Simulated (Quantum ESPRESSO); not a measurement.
# Calculated records

### Work function and surface energy of Pt(110) against thickness

The cell holds 8 atoms: 8 Pt. Cell: a = 3.920 Å, b = 2.772 Å, c = 24.702 Å, α = 90.0°, β = 90.0°, γ = 90.0°. It derives from Pt. Vacuum lies along c.

```
Pt
1.0
     3.92000    0.00000    0.00000
     0.00000    2.77186    0.00000
     0.00000    0.00000   24.70151
Pt
8
Direct
  0.50000 0.50000 0.30363
  0.00000 0.00000 0.35973
  0.50000 0.50000 0.41584
  0.00000 0.00000 0.47195
  0.50000 0.50000 0.52805
  0.00000 0.00000 0.58416
  0.50000 0.50000 0.64027
  0.00000 0.00000 0.69637
```

- method: plane-wave DFT, PBE, GBRV ultrasoft pseudopotentials (and 1 further level or step)
- program: Quantum ESPRESSO 7.5
- settings of one run: cutoff 40 Ry, smearing, Marzari-Vanderbilt smearing, smearing width 0.02 Ry, SCF threshold 1.00e-7, metal on, maxstep 100, builder fcc110, a 3.92, (3, 4, 5, 6, 7, 8) layers, vacuum 7.5, k 8, k2 12, gbrv-pbe-1.5 potentials, 8×12×1 k-mesh, assume isolated esm, esm bc bc1
- cost: 2 runs, 31 min in all on 4 MPI ranks of Arm Neoverse V2, shared host (the runs of this entry)
- notes: The slabs are cut from the bulk at the tabulated lattice constant and not relaxed; the surface energy comes from a straight line through the energies of all but the thinnest slab. Spin-orbit coupling is left out; depending on the atoms that carry the levels of interest, it can split and shift them by tenths of an eV to an eV or more.
- work function of the thickest slab, PBE, GBRV ultrasoft: 5.34 eV
- unrelaxed surface energy, PBE, GBRV ultrasoft: 1.94 J/m²
- work function of the thickest slab, RPBE, GBRV ultrasoft (made under PBE): 5.17 eV
- unrelaxed surface energy, RPBE, GBRV ultrasoft (made under PBE): 1.63 J/m²

The thickest slab gives a work function of 5.34 eV and the series an unrelaxed surface energy of 1.94 J/m² (PBE, GBRV ultrasoft). The work function swings by 0.21 eV over 3 to 8 layers and by 0.08 eV over the last step; confined states crossing the Fermi level and the finite mesh both contribute.

[Logs are printed without paths, hosts, clocks, repeated set-up lines and the standing remarks that a program may print on its own settings, such as how far it seeks lower states.]

[Hosts, paths, dates, database ids (printed as entryN), source tags and the programs' standing remarks are cut or masked in the printed files.]

[Maps of the electrostatic potential energy from the unnamed code leave out the sawtooth potential of an applied field or a dipole correction, so their vacuum need not be flat; planar profiles and work functions include it.]
